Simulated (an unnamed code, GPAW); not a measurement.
# H2 in line between two Rh chains: current against bias, fitted and tested on a withheld row

System: H2 in line between two Rh chains, 16 Rh and 2 H in the cell. Cell as run: a = 9.000, b = 9.000, c = 38.156 Å, angles 90.0, 90.0, 90.0°, 18 atoms.

Method: unnamed-code plane waves; relaxation of the junction with the lead ends held; PAW set soft_1; GPAW LCAO, PAW setups; Landauer transmission from Green's functions with principal layers (ASE), zero bias (GPAW 26.7.0). Settings shared by all rows: DZP basis, PBE, grid spacing 0.2 Å, smearing width 0.1 eV, energies (-2, 2, 0.025) eV, broadening 0.0001 eV, 1×1×2 SCF mesh, 10 k-points along the leads, period 11.5 Å, temperature 300 K. The run had no spin polarisation, so a magnetic state, which chains and small molecules with open shells often have, wasn't tested. The currents use the zero-bias T(E) throughout, which holds only while the bias is small against the distance to the nearest feature.

Current through one cell, from the zero-bias transmission. not self-consistent under bias; the bias window is split evenly.

Results; the value marked ? is withheld:

```
bias (V)  current (μA)
     0.1           7.9
     0.2          15.7
     0.5             ?
       1          73.8
     1.5         111.4
       2         149.8
```

**Question.** What current should the row at bias = 0.5 V hold? Fit a suitable law to the other rows.

**Law.** With a transmission fixed at zero bias and a window split evenly, the current is odd in the bias: the first term is the conductance and the next ones follow the change of the transmission across the window. In symbols, I = c1 V + c3 V³ + c5 V⁵, with current in μA.

**Fit.** Least squares on 5 rows gives c1 = 74.781, c3 = -0.71939 and c5 = 0.18849.

```csv
bias (V),computed,fit,computed − fit
0.1,7.9,7.48,0.42
0.2,15.7,14.95,0.75
1,73.8,74.25,-0.45
1.5,111.4,111.17,0.23
2,149.8,149.84,-0.04
```

In this fit the linear term is a conductance of 0.965 G₀ (G₀ = 77.48 μS).

**Prediction.** At bias = 0.5 V the law predicts 37.31 μA. The computed value is 38.1 μA, 0.79 above the prediction (2.1 % of it). The row lies between fitted rows, so this is an interpolation. The miss is 1.8 times the rms residual of the fit, 0.45.

Run time: 7.3 min on 1 thread of Intel Xeon Platinum 8375C at 2.90GHz (Ice Lake), shared host (GPAW, transmission, PBE, LCAO, HRh8, 18 atoms, k-mesh 1×1×2, basis dzp, transverse mesh 1×1).

[Logs are printed without paths, hosts, clocks, repeated set-up lines and the standing remarks that a program may print on its own settings, such as how far it seeks lower states.]

[Hosts, paths, dates, database ids (printed as entryN), source tags and the programs' standing remarks are cut or masked in the printed files.]
